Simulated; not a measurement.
Records of electronic-structure calculations.

### TiIn2 (built on the sites of a database entry of HfB2): phonons and vibrational spectra

It takes space group P6/mmm (No. 191, hexagonal). The conventional cell has a = 4.861 Å, b = 4.861 Å, c = 2.964 Å, α = 90.00°, β = 90.00°, γ = 120.00°. Nearest to Ti lie 2 Ti at 2.96 Å and 12 In at 3.17 Å. In has 5 In at 2.81 to 2.96 Å and 6 Ti at 3.17 Å nearest. Farther neighbours are not listed.

```
Ti In
1.0
     4.86113    0.00000    0.00000
    -2.43056    4.20986    0.00000
     0.00000    0.00000    2.96447
Ti In
1 2
Direct
  0.00000 0.00000 0.00000
  0.33333 0.66667 0.50000
  0.66667 0.33333 0.50000
```

```yaml
method: DFT PBEsol, scalar-relativistic, plane waves, PAW
program: unnamed code
settings_of_one_run: cutoff 420 eV, 10×10×12 k-mesh, 2×2×4 q-mesh, Methfessel-Paxton occupations, smearing width 0.15 eV
cost: 5 runs, 12 min in all on 8 threads of Arm Neoverse N1, shared host (the runs of this entry)
notes: The structure was built from a prototype and need not be the compound’s stable phase. The program’s warnings: phonon interpolation lacks quadrupole term and vibrations at or below zero. With no gap, or one that is small against the smearing, the frequencies hang on the k mesh and the smearing, most of all near Kohn anomalies. The starting cell was built on a prototype and not taken from a measurement, so the phase need not exist. These are harmonic frequencies at zero temperature: anharmonic shifts, linewidths and thermal expansion are left out.
space_group_after_relaxation_within_0p01_a: P6/mmm
volume_per_atom: 20.2 Å³
electronic_character: no gap on this mesh
highest_optical_mode_at_the_zone_centre_no_lo_to_term: 161 cm⁻¹
lowest_optical_zone_centre_mode: 30.8 cm⁻¹
lowest_mode_on_the_q_mesh_acoustic_modes_at_gamma_apart: -122 cm⁻¹
highest_frequency_on_the_path_or_at_a_solved_wavevector: 191 cm⁻¹
imaginary_modes_on_the_2x2x4_q_mesh: yes
```

Modes are clearly imaginary (beyond 10i cm⁻¹) at 2 of the 6 irreducible wavevectors, most at q = (0, -0.5, 0) (121.8i cm⁻¹), so this structure is not a minimum of the energy. The optical modes at Γ span 31 to 161 cm⁻¹.

[Logs are printed without paths, hosts, clocks, repeated set-up lines and the standing remarks that a program may print on its own settings, such as how far it seeks lower states.]

[Hosts, paths, dates, database ids (printed as entryN), source tags and the programs' standing remarks are cut or masked in the printed files.]
